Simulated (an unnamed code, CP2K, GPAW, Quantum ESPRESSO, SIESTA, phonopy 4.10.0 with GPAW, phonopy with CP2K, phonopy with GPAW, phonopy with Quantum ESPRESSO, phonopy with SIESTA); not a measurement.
The vibrational modes at Γ computed for ScW, space group Pm-3m.

Level of theory: DFT PBE, scalar-relativistic, plane waves, GPAW PAW setups, in phonopy 4.10.0 with GPAW 26.7.0. Run with cutoff 500 eV, smearing width 0.1 eV, 12×12×12 k-mesh, 1×1×1 supercell, displacement 0.02 Å, n displaced cells 2.

No LO-TO term; unit eigenvectors of the mass-weighted matrix. The modes at Γ (shares of kinetic energy by element, %):

```tsv
mode	frequency (cm⁻¹)	symmetry	Sc %	W %
1	0.0	T1u	20	80
2	0.0	T1u	20	80
3	0.0	T1u	20	80
4	222.9	T1u	80	20
5	222.9	T1u	80	20
6	222.9	T1u	80	20
```

Displacements in mode 4 (222.9 cm⁻¹), the largest set to 1:
```
Sc1  0.00  0.00  1.00
W2   0.00  0.00 -0.24
```

Q: Read off the main features.

The highest mode in this list at Γ, 222.9 cm⁻¹, is mostly motion of Sc (80 % of the kinetic energy). 2 atoms give 6 modes, of which three are translations at zero and 3 are optical. In the optical mode the centre of mass rests, so Sc takes the share M(W)/(M(Sc) + M(W)) = 80 % of the kinetic energy.

The run (GPAW, forces on displaced supercells, PBE, ScW, 2 atoms, k-mesh 12×12×12, supercell 1×1×1) took 33 s on 4 MPI ranks of Arm Neoverse V2, shared host.

[Host names and launcher messages were left out of these logs when they were recorded.]

[Logs are printed without paths, hosts, clocks, repeated set-up lines and the standing remarks that a program may print on its own settings, such as how far it seeks lower states.]

[Hosts, paths, dates, database ids (printed as entryN), source tags and the programs' standing remarks are cut or masked in the printed files.]

[This study's Quantum ESPRESSO runs used version 7.5.]
